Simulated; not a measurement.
# A BaO/NaCl heterostructure: alignment and tunnelling

Is the second crystal in BaO/NaCl a barrier for electrons, for holes, or both? The lead is BaO rock salt(001) and the layer set into it NaCl rock salt(001), on a common net of side 3.96 Å (+0.0 % and -1.6 % against typed lattice constants near PBE's). Layer spacings come from each crystal relaxed along the normal on that net, and the joins take the mean spacing. The first steps treat the bulk crystals alone. PBEsol has lattice constants of its own, so the true strain differs.

Method: PBEsol DFT, plane waves, PAW files, in the first sound run; inputs show where later runs differ.

Most raw output is cut from this account.

### Step 1. Set-up

It takes space group Fm-3m (No. 225, cubic). The conventional cell has a = 5.600 Å, b = 5.600 Å, c = 5.600 Å, α = 90.00°, β = 90.00°, γ = 90.00°. O has 6 Ba at 2.80 Å nearest. Ba has 6 O at 2.80 Å nearest. Farther neighbours and most contacts between anions are not listed.

### Step 2. Relaxing along the normal, strain 0.0001, crystal BaO rock salt(001)

The crystal is held to the common net and relaxed along the normal.

input.yaml

```yaml
crystal:
  lattice:
    - [3.96, 0.0, 0.0]
    - [0.0, 3.96, 0.0]
    - [0.0, 0.0, 5.5998000051]
  atoms:
    - { symbol: O, position: [0.0, 0.0, 0.0] }
    - { symbol: Ba, position: [0.5, 0.5, 0.0] }
    - { symbol: O, position: [0.5, 0.5, 0.5] }
    - { symbol: Ba, position: [0.0, 0.0, 0.5] }
kpoints:
  mp_grid: { grid: [6, 6, 4] }
scf:
  occupations: { method: fixed }
  max_iter: 120
hamiltonian:
  xc: pbesol
output: {}
relax:
  f_tol: 0.01
  max_steps: 40
  cell: { fix: [a, b, angles] }
```

The run is started by

```sh
> dft run input.yaml --threads 8 --pin off --max-ram 20480MiB --backend cpu --events-out ev --progress --plain --runs-dir out
```

Wall time 1.3 s (8 threads of AMD EPYC 9R45, shared host); peak memory 0.6 GiB.

Relaxation path:

| step | energy less that of the first step (eV) | largest force component (eV/Å) | pressure (GPa) | volume (Å³) |
| --- | --- | --- | --- | --- |
| 1 | 0.0000 | 0.0000 | -4.04 | 87.81 |
| 2 | -0.0334 | 0.0000 | -0.22 | 83.53 |
| 3 | -0.0421 | 0.0000 | -2.01 | 85.30 |
| 4 | -0.0431 | 0.0000 | -1.74 | 85.00 |
| 5* | -0.0392 | 0.0000 | -1.82 | 85.00 |
| 6 | -0.0395 | 0.0000 | -1.74 | 84.91 |
| 7* | -0.0393 | 0.0000 | -1.74 | 84.91 |

Relaxation steps marked * repeat the geometry before them on a plane-wave basis chosen anew for their cell, so energy and pressure can jump there.

Forces are held to the 32 operations that the run works with; a distortion that breaks them can't arise in this run.

| cell as run | before | after | change |
| --- | --- | --- | --- |
| a (Å) | 3.960 | 3.960 | +0.0 % |
| b (Å) | 3.960 | 3.960 | +0.0 % |
| c (Å) | 5.600 | 5.415 | -3.3 % |
| volume (Å³/atom) | 21.95 | 21.23 | -3.3 % |

The relaxed structure:

```xyz
4
Lattice="3.9600 0.0000 0.0000 0.0000 3.9600 0.0000 0.0000 0.0000 5.4149" Properties=species:S:1:pos:R:3 pbc="T T T"
O     0.0000    0.0000    0.0000
Ba    1.9800    1.9800    0.0000
O     1.9800    1.9800    2.7075
Ba    0.0000    0.0000    2.7075
```

Numbers from this step:

```
free energy  : -12852.1482 eV
Fermi energy : 8.568 eV
pressure     : -1.740 GPa
```

### Step 3. The bulk crystal and its band edges, strain 0.0001, crystal BaO rock salt(001)

The band edges of this cell are searched, off the mesh as well.

input.yaml

```yaml
crystal:
  lattice:
    - [3.96, 0.0, 0.0]
    - [0.0, 3.96, 0.0]
    - [0.0, 0.0, 5.4149074131]
  atoms:
    - { symbol: O, position: [0.0, 0.0, 0.0] }
    - { symbol: Ba, position: [0.5, 0.5, 0.0] }
    - { symbol: O, position: [0.5, 0.5, 0.5] }
    - { symbol: Ba, position: [0.0, 0.0, 0.5] }
kpoints:
  mp_grid: { grid: [6, 6, 6] }
  band_path: { path: [VBM, CBM], npoints: 24 }
scf:
  occupations: { method: fixed }
  max_iter: 120
hamiltonian:
  xc: pbesol
output:
  eigenvalues: true
checkpoint:
  write: BaO.run
  compress: false
  write_wavefunctions: false
```

The job ended after 0.7 s (8 threads; peak memory 0.57 GiB).

This step gave:

```
free energy         : -12852.1490 eV
gap on the k-mesh   : 1.720 eV
gap on path         : 1.720 eV, by band count; negative where bands overlap
edge places on path : 0, 0 1/A along the path
```

Levels at VBM (eV): -0.66, -0.66, -0.49, -0.40, -0.40, 0.00, 1.72, 3.25, 4.48, 4.48.

The searched edges give 1.72 eV, as on the mesh.

### Step 4. Relaxing along the normal, strain -0.0158, crystal NaCl rock salt(001)

System of this step: NaCl. Symmetry: I4/mmm, No. 139, tetragonal system. The conventional cell has a = 3.960 Å, b = 3.960 Å, c = 5.753 Å, α = 90.00°, β = 90.00°, γ = 90.00°. Nearest to Cl lie 6 Na at 2.80 to 2.88 Å. Nearest to Na lie 6 Cl at 2.80 to 2.88 Å. Farther neighbours and most contacts between anions are not listed.

input.yaml

```yaml
crystal:
  lattice:
    - [3.96, 0.0, 0.0]
    - [0.0, 3.96, 0.0]
    - [0.0, 0.0, 5.7528000051]
  atoms:
    - { symbol: Cl, position: [0.0, 0.0, 0.0] }
    - { symbol: Na, position: [0.5, 0.5, 0.0] }
    - { symbol: Cl, position: [0.5, 0.5, 0.5] }
    - { symbol: Na, position: [0.0, 0.0, 0.5] }
kpoints:
  mp_grid: { grid: [6, 6, 4] }
scf:
  occupations: { method: fixed }
  max_iter: 120
hamiltonian:
  xc: pbesol
output: {}
relax:
  f_tol: 0.01
  max_steps: 40
  cell: { fix: [a, b, angles] }
```

It took 0.75 s on 8 threads; peak memory 0.54 GiB.

Step by step:

| step | energy less that of the first step (eV) | largest force component (eV/Å) | pressure (GPa) | volume (Å³) |
| --- | --- | --- | --- | --- |
| 1 | 0.0000 | 0.0000 | -0.59 | 90.21 |
| 2 | -0.0072 | 0.0000 | -0.30 | 88.99 |
| 3 | -0.0095 | 0.0000 | 0.08 | 87.62 |
| 4 | -0.0096 | 0.0000 | 0.01 | 87.88 |
| 5* | -0.0095 | 0.0000 | 0.01 | 87.88 |

Relaxation steps marked * repeat the geometry before them on a plane-wave basis chosen anew for their cell, so energy and pressure can jump there.

The run keeps the 32 symmetry operations that it works with, so distortions that break them were not tested.

| cell as run | before | after | change |
| --- | --- | --- | --- |
| a (Å) | 3.960 | 3.960 | +0.0 % |
| b (Å) | 3.960 | 3.960 | +0.0 % |
| c (Å) | 5.753 | 5.604 | -2.6 % |
| volume (Å³/atom) | 22.55 | 21.97 | -2.6 % |

The relaxed structure:

```cif
data_structure
_symmetry_space_group_name_H-M 'P 1'
_symmetry_Int_Tables_number 1
_cell_length_a 3.9600
_cell_length_b 3.9600
_cell_length_c 5.6040
_cell_angle_alpha 90.000
_cell_angle_beta 90.000
_cell_angle_gamma 90.000
_cell_volume 87.88
loop_
_atom_site_label
_atom_site_type_symbol
_atom_site_fract_x
_atom_site_fract_y
_atom_site_fract_z
_atom_site_occupancy
Cl1 Cl 0.00000 0.00000 0.00000 1
Na2 Na 0.50000 0.50000 0.00000 1
Cl3 Cl 0.50000 0.50000 0.50000 1
Na4 Na 0.00000 0.00000 0.50000 1
```

This step gave:

* free energy: -5080.5733 eV
* Fermi energy: 1.206 eV
* pressure: 0.007479 GPa

The cell shrank by 2.6 % in volume.

### Step 5. The bulk crystal and its band edges, strain -0.0158, crystal NaCl rock salt(001)

The band edges of the next crystal.

Changes to input.yaml since step 4:

```diff
@@ -4,3 +4,3 @@
     - [0.0, 3.96, 0.0]
-    - [0.0, 0.0, 5.7528000051]
+    - [0.0, 0.0, 5.6040065626]
   atoms:
@@ -12,2 +12,3 @@
   mp_grid: { grid: [6, 6, 4] }
+  band_path: { path: [VBM, CBM], npoints: 24 }
 scf:
@@ -17,6 +18,7 @@
   xc: pbesol
-output: {}
-relax:
-  f_tol: 0.01
-  max_steps: 40
-  cell: { fix: [a, b, angles] }
+output:
+  eigenvalues: true
+checkpoint:
+  write: NaCl.run
+  compress: false
+  write_wavefunctions: false
```

Run time: 0.49 s. Hardware: 8 threads; peak memory 0.51 GiB.

Numbers from this step:

- free energy: -5080.5734 eV
- gap on the k-mesh: 5.011 eV
- gap on path: 5.011 eV, by band count; negative where bands overlap

Levels at VBM (eV): -1.76, -0.63, -0.63, 0.00, 0.00, 0.00, 5.01, 7.47, 7.84.

The searched edges give 5.01 eV, as on the mesh.

### Step 6. T(E) of the stack, stack BaO 7 / NaCl 1, barrier thickness 2.75 Å

This step: PBEsol DFT, plane waves, PAW files; ballistic transmission by layer matching, the first crystal as both leads.

System of this step: BaO (7) / NaCl (1). The cell holds 16 atoms: 7 O, 7 Ba, 1 Cl and 1 Na. Its edges and angles: a = 3.960 Å, b = 3.960 Å, c = 21.754 Å, α = 90.0°, β = 90.0°, γ = 90.0°. Regions: 0: BaO, 14 atoms (7 O and 7 Ba); 1: NaCl, 2 atoms (1 Cl and 1 Na). The structure's axis is c.

The layer is set into the first crystal, whose middle serves as both leads. T(E) is solved over a window about the lead's gap, at the wavevectors (0, 0).

input.yaml

```yaml
crystal:
  lattice:
    - [3.96, 0.0, 0.0]
    - [0.0, 3.96, 0.0]
    - [0.0, 0.0, 21.7541792272]
  atoms:
    - { symbol: O, position: [0.0, 0.0, 0.0] }
    - { symbol: Ba, position: [0.5, 0.5, 0.0] }
    - { symbol: O, position: [0.5, 0.5, 0.124456716] }
    - { symbol: Ba, position: [0.0, 0.0, 0.124456716] }
    - { symbol: O, position: [0.0, 0.0, 0.2489134321] }
    - { symbol: Ba, position: [0.5, 0.5, 0.2489134321] }
    - { symbol: O, position: [0.5, 0.5, 0.3733701481] }
    - { symbol: Ba, position: [0.0, 0.0, 0.3733701481] }
    - { symbol: O, position: [0.0, 0.0, 0.4978268641] }
    - { symbol: Ba, position: [0.5, 0.5, 0.4978268641] }
    - { symbol: O, position: [0.5, 0.5, 0.6222835802] }
    - { symbol: Ba, position: [0.0, 0.0, 0.6222835802] }
    - { symbol: O, position: [0.0, 0.0, 0.7467402962] }
    - { symbol: Ba, position: [0.5, 0.5, 0.7467402962] }
    - { symbol: Cl, position: [0.5, 0.5, 0.8733701481] }
    - { symbol: Na, position: [0.0, 0.0, 0.8733701481] }
kpoints:
  mp_grid: { grid: [6, 6, 1] }
scf:
  occupations: { method: fixed }
  max_iter: 120
hamiltonian:
  xc: pbesol
output:
  eigenvalues: true
  transmission:
    leads: [[6, 8]]
    kpoints: [[0.0, 0.0]]
    e_range: [-1.5, 3.7]
    de: 0.07
  write_potential: true
  write_density: true
  volumetric_format: npy
```

Wall time 2.1 s (8 threads); peak memory 1.6 GiB; 15 s of CPU time.

A gap read on the k-mesh alone can miss the band edges.

This step gave:

```
free energy                                     : -47521.8985 eV
Fermi energy                                    : 7.873 eV
gap on the k-mesh                               : 1.947 eV
potential step in the lower lead                : 0.8 meV
slowest decay in the lead, at its filling level : 0.2403 Å⁻¹
```

One spin. Table of transmission, mean over the listed wavevectors by energy, zero at the highest filled level on the SCF mesh:

| energy (eV) | transmission, mean over the listed wavevectors |
| --- | --- |
| -1.50 | 0 |
| -1.36 | 0.144 |
| -1.22 | 0.291 |
| -1.08 | 0.392 |
| -0.94 | 0.452 |
| -0.80 | 0.472 |
| -0.66 | 0.447 |
| -0.52 | 0.365 |
| -0.38 | 0.179 |
| -0.24 | 0.0745 |
| -0.10 | 0.0543 |
| -0.03 | 0.0419 |
| 0.04 | 0.0277 |
| 0.18 | 0 |
| 0.32 | 0 |
| 0.46 | 0 |
| 0.60 | 0 |
| 0.74 | 0 |
| 0.88 | 0 |
| 1.02 | 0 |
| 1.16 | 0 |
| 1.30 | 0 |
| 1.44 | 0 |
| 1.58 | 0 |
| 1.72 | 0 |
| 1.86 | 0 |
| 2.00 | 0.00556 |
| 2.14 | 0.0147 |
| 2.28 | 0.0267 |
| 2.42 | 0.0407 |
| 2.56 | 0.0560 |
| 2.70 | 0.0723 |
| 2.84 | 0.0891 |
| 2.98 | 0.106 |
| 3.12 | 0.123 |
| 3.26 | 0.140 |
| 3.40 | 0.156 |
| 3.54 | 0.320 |
| 3.68 | 0.455 |

Lower lead, k parallel (0, 0); values up to 1.5 1/Å, a degenerate pair printed once or twice; energies at which all values exceed this have no row. Im kz of the slowest decaying states against energy, zero at the highest filled level on the SCF mesh:

| energy (eV) | decay 1 (Å⁻¹) | decay 2 (Å⁻¹) | decay 3 (Å⁻¹) | decay 4 (Å⁻¹) |
| --- | --- | --- | --- | --- |
| -1.5000 | 0.0627 | 0.694 | 1.01 | 1.38 |
| -1.2200 | 0.625 | 0.969 | 1.35 | - |
| -1.0100 | 0.558 | 0.937 | 1.32 | - |
| -0.7300 | 0.417 | 0.892 | 1.29 | - |
| -0.5200 | 0.856 | 1.26 | - | - |
| -0.2400 | 0.0768 | 0.0848 | 0.429 | 0.806 |
| -0.0300 | 0.143 | 0.390 | 0.481 | 0.766 |
| 0.2500 | 0.0952 | 0.187 | 0.514 | 0.534 |
| 0.5300 | 0.182 | 0.215 | 0.529 | 0.618 |
| 0.7400 | 0.221 | 0.229 | 0.533 | 0.595 |
| 1.0200 | 0.243 | 0.260 | 0.517 | 0.533 |
| 1.2300 | 0.250 | 0.283 | 0.450 | 0.530 |
| 1.5100 | 0.255 | 0.307 | 0.340 | 0.521 |
| 1.7200 | 0.222 | 0.255 | 0.322 | 0.512 |
| 2.0000 | 0.252 | 0.338 | 0.498 | 0.809 |
| 2.2800 | 0.243 | 0.351 | 0.479 | 0.827 |
| 2.4900 | 0.232 | 0.358 | 0.464 | 0.813 |
| 2.7700 | 0.208 | 0.366 | 0.440 | 0.762 |
| 2.9800 | 0.180 | 0.370 | 0.419 | 0.723 |
| 3.2600 | 0.114 | 0.374 | 0.388 | 0.669 |
| 3.4700 | 0.361 | 0.375 | 0.629 | 0.872 |

Lower lead, k parallel (0, 0). The Re kz of states that move upwards by energy, zero at the highest filled level on the SCF mesh:

| energy (eV) | channel 1 (Å⁻¹) | channel 2 (Å⁻¹) | channel 3 (Å⁻¹) | channel 4 (Å⁻¹) | channel 5 (Å⁻¹) | channel 6 (Å⁻¹) |
| --- | --- | --- | --- | --- | --- | --- |
| -1.5000 | - | - | - | - | - | - |
| -1.2200 | -0.340 | 0.677 | - | - | - | - |
| -1.0100 | -0.271 | 0.745 | - | - | - | - |
| -0.7300 | -0.190 | 0.821 | - | - | - | - |
| -0.5200 | -0.206 | -0.206 | -0.122 | 0.430 | 0.430 | 0.876 |
| -0.2400 | 0.953 | - | - | - | - | - |
| -0.0300 | 1.02 | - | - | - | - | - |
| 0.2500 | - | - | - | - | - | - |
| 0.5300 | - | - | - | - | - | - |
| 0.7400 | - | - | - | - | - | - |
| 1.0200 | - | - | - | - | - | - |
| 1.2300 | - | - | - | - | - | - |
| 1.5100 | - | - | - | - | - | - |
| 1.7200 | - | - | - | - | - | - |
| 2.0000 | -0.961 | - | - | - | - | - |
| 2.2800 | -0.800 | - | - | - | - | - |
| 2.4900 | -0.714 | - | - | - | - | - |
| 2.7700 | -0.620 | - | - | - | - | - |
| 2.9800 | -0.558 | - | - | - | - | - |
| 3.2600 | -0.482 | - | - | - | - | - |
| 3.4700 | -0.428 | 0.0821 | - | - | - | - |

At the listed wavevectors the lead's channels close after +0.11 eV and open again at +1.93 eV (grid energies). Its valence band reaches above the zero since the cell's top filled level lies under the lead's edge, as confinement in a finite cell can make it. At +2.13 eV, 0.2 eV over the upper of these grid energies, the mean transmission is 0.014, and at -0.09 eV it is 0.052. In the worse lead the potential repeats within 0.8 meV, which the program lets pass.

### Step 7. T(E) of the stack, stack BaO 7 / NaCl 2, barrier thickness 5.56 Å

System of this step: BaO (7) / NaCl (2). The cell holds 18 atoms: 7 O, 7 Ba, 2 Cl and 2 Na. Cell: a = 3.960 Å, b = 3.960 Å, c = 24.715 Å, α = 85.4°, β = 85.4°, γ = 90.0°. Regions: 0: BaO, 14 atoms (7 O and 7 Ba); 1: NaCl, 4 atoms (2 Cl and 2 Na). The structure's axis is c.

A thicker layer on the same net, with the same lead.

input.yaml

```yaml
crystal:
  lattice:
    - [3.96, 0.0, 0.0]
    - [0.0, 3.96, 0.0]
    - [1.98, 1.98, 24.5561825084]
  atoms:
    - { symbol: O, position: [0.0, 0.0, 0.0] }
    - { symbol: Ba, position: [0.5, 0.5, 0.0] }
    - { symbol: O, position: [0.4448722597, 0.4448722597, 0.1102554807] }
    - { symbol: Ba, position: [-0.0551277403, -0.0551277403, 0.1102554807] }
    - { symbol: O, position: [-0.1102554807, -0.1102554807, 0.2205109614] }
    - { symbol: Ba, position: [0.3897445193, 0.3897445193, 0.2205109614] }
    - { symbol: O, position: [0.334616779, 0.334616779, 0.3307664421] }
    - { symbol: Ba, position: [-0.165383221, -0.165383221, 0.3307664421] }
    - { symbol: O, position: [-0.2205109614, -0.2205109614, 0.4410219228] }
    - { symbol: Ba, position: [0.2794890386, 0.2794890386, 0.4410219228] }
    - { symbol: O, position: [0.2243612983, 0.2243612983, 0.5512774035] }
    - { symbol: Ba, position: [-0.2756387017, -0.2756387017, 0.5512774035] }
    - { symbol: O, position: [-0.3307664421, -0.3307664421, 0.6615328842] }
    - { symbol: Ba, position: [0.1692335579, 0.1692335579, 0.6615328842] }
    - { symbol: Cl, position: [0.1131432333, 0.1131432333, 0.7737135333] }
    - { symbol: Na, position: [-0.3868567667, -0.3868567667, 0.7737135333] }
    - { symbol: Cl, position: [-0.4439096754, -0.4439096754, 0.8878193509] }
    - { symbol: Na, position: [0.0560903246, 0.0560903246, 0.8878193509] }
kpoints:
  mp_grid: { grid: [6, 6, 1] }
scf:
  occupations: { method: fixed }
  max_iter: 120
hamiltonian:
  xc: pbesol
output:
  eigenvalues: true
  transmission:
    leads: [[6, 8]]
    kpoints: [[0.0, 0.0]]
    e_range: [-1.5, 3.7]
    de: 0.07
  write_potential: true
  write_density: true
  volumetric_format: npy
  elf: true
```

The job ended after 2.9 s (8 threads; peak memory 1.9 GiB; 20 s of CPU time).

Numbers from this step:

* free energy: -50062.2090 eV
* Fermi energy: 7.457 eV
* gap on the k-mesh: 1.976 eV
* potential step in the lower lead: 1.7 meV

One spin. Transmission, mean over the listed wavevectors against energy, zero at the highest filled level on the SCF mesh:

| energy (eV) | transmission, mean over the listed wavevectors |
| --- | --- |
| -1.430 | 0.00140 |
| -1.220 | 0.0273 |
| -1.010 | 0.0476 |
| -0.800 | 0.0557 |
| -0.590 | 0.0461 |
| -0.380 | 0.0154 |
| -0.170 | 0.00106 |
| -0.030 | 7.3e-4 |
| 0.180 | 0 |
| 0.390 | 0 |
| 0.600 | 0 |
| 0.810 | 0 |
| 1.020 | 0 |
| 1.230 | 0 |
| 1.370 | 0 |
| 1.580 | 0 |
| 1.790 | 0 |
| 2.000 | 3.2e-5 |
| 2.210 | 1.7e-4 |
| 2.420 | 4.6e-4 |
| 2.630 | 9.4e-4 |
| 2.770 | 0.00142 |
| 2.980 | 0.00245 |
| 3.190 | 0.00401 |
| 3.400 | 0.00636 |
| 3.610 | 0.0859 |

Valence density in the ca plane at fractional y = 0.000, with atoms of O within 0.2 Å of it. It is the smooth field of the valence electrons, not physical close to the nuclei.

Values in e/Å³, 6 rows by 16 columns, each cell a mean:
```
2.3 0.4 1.0 1.0 0.4 2.5 0.4 0.7 1.2 0.2 0.3 0.2 0.1 0.3 0.1 0.1
0.2 0.1 0.8 0.6 0.2 0.8 0.2 0.6 1.1 0.2 0.3 0.3 0.1 0.4 0.2 0.1
0.0 0.0 0.1 0.1 0.0 0.1 0.1 0.1 0.3 0.1 0.2 0.2 0.1 0.3 0.1 0.1
0.1 0.0 0.1 0.0 0.0 0.1 0.0 0.1 0.1 0.1 0.2 0.3 0.1 0.2 0.1 0.2
0.4 0.1 0.5 0.3 0.1 0.1 0.1 0.1 0.1 0.1 0.2 0.4 0.1 0.3 0.2 0.4
3.2 0.4 1.2 0.9 0.2 0.8 0.2 0.3 0.5 0.1 0.1 0.2 0.1 0.2 0.2 0.3
```
Columns run along c (16.0 Å, from fractional 0.00 to 0.65 of the cell), rows up along a (4.0 Å). Atoms in or near the plane, at fractional coordinates: O at (0.00, 0.00).

Electrostatic potential energy in the ca plane at fractional y = 0.000, with atoms of O within 0.2 Å of it. With pseudopotentials it is smooth inside the atoms' cores, unlike the true potential.

Values in eV, 6 rows by 16 columns, each cell a mean:
```
 -6  11  12  10   5   6   9   5   5   9   3   8   6  -6   9   1
 -4  11  12  10   1   0  10  11  11  10  10  10  10   8  10  12
  6  10  10  10   6   5  10  10  10  10  10  10  11  10  11  10
 11   7   1   8  11  11   9  -2   2   9   7  10   9   9  10  11
 10   7  -1   7  12  12   7 -19 -12   5 -16   4   5  -5   9  11
  5   9   7   9  11  11   8 -15 -10   4 -24   0  -2 -24   7  -6
```
Columns run along c (16.0 Å, from fractional 0.35 to 1.00 of the cell; values clipped at the 3rd and 97th percentile), rows up along a (4.0 Å).

ELF in the ca plane at fractional y = 0.000, with atoms of O within 0.2 Å of it. It is the smooth field of the valence electrons, not physical close to the nuclei.

Values, 6 rows by 16 columns, each cell a mean:
```
0.74 0.40 0.47 0.67 0.41 0.81 0.45 0.71 0.85 0.33 0.46 0.38 0.10 0.37 0.15 0.09
0.48 0.20 0.76 0.67 0.27 0.69 0.35 0.63 0.84 0.31 0.54 0.54 0.18 0.74 0.39 0.11
0.06 0.03 0.14 0.12 0.06 0.15 0.08 0.19 0.37 0.09 0.15 0.16 0.07 0.34 0.18 0.07
0.10 0.03 0.06 0.04 0.02 0.08 0.04 0.08 0.16 0.06 0.36 0.45 0.09 0.29 0.20 0.23
0.59 0.17 0.62 0.38 0.08 0.15 0.06 0.07 0.14 0.06 0.44 0.63 0.15 0.63 0.47 0.48
0.69 0.40 0.64 0.72 0.31 0.69 0.29 0.42 0.56 0.10 0.13 0.18 0.06 0.27 0.25 0.39
```
Columns run along c (16.0 Å, from fractional 0.00 to 0.65 of the cell), rows up along a (4.0 Å). Atoms in or near the plane, at fractional coordinates: O at (0.00, 0.00).

At the listed wavevectors the lead's channels close after +0.11 eV and open again at +1.93 eV (grid energies). At +2.13 eV, 0.2 eV over the upper of these grid energies, the mean transmission is 1.1e-4, and at -0.09 eV it is 8.9e-4. In the worse lead the potential repeats within 1.7 meV, which the program lets pass.

(Continued in part 2 of 3.)

[Logs are printed without paths, hosts, clocks, repeated set-up lines and the standing remarks that a program may print on its own settings, such as how far it seeks lower states.]

[Hosts, paths, dates, database ids (printed as entryN), source tags and the programs' standing remarks are cut or masked in the printed files.]
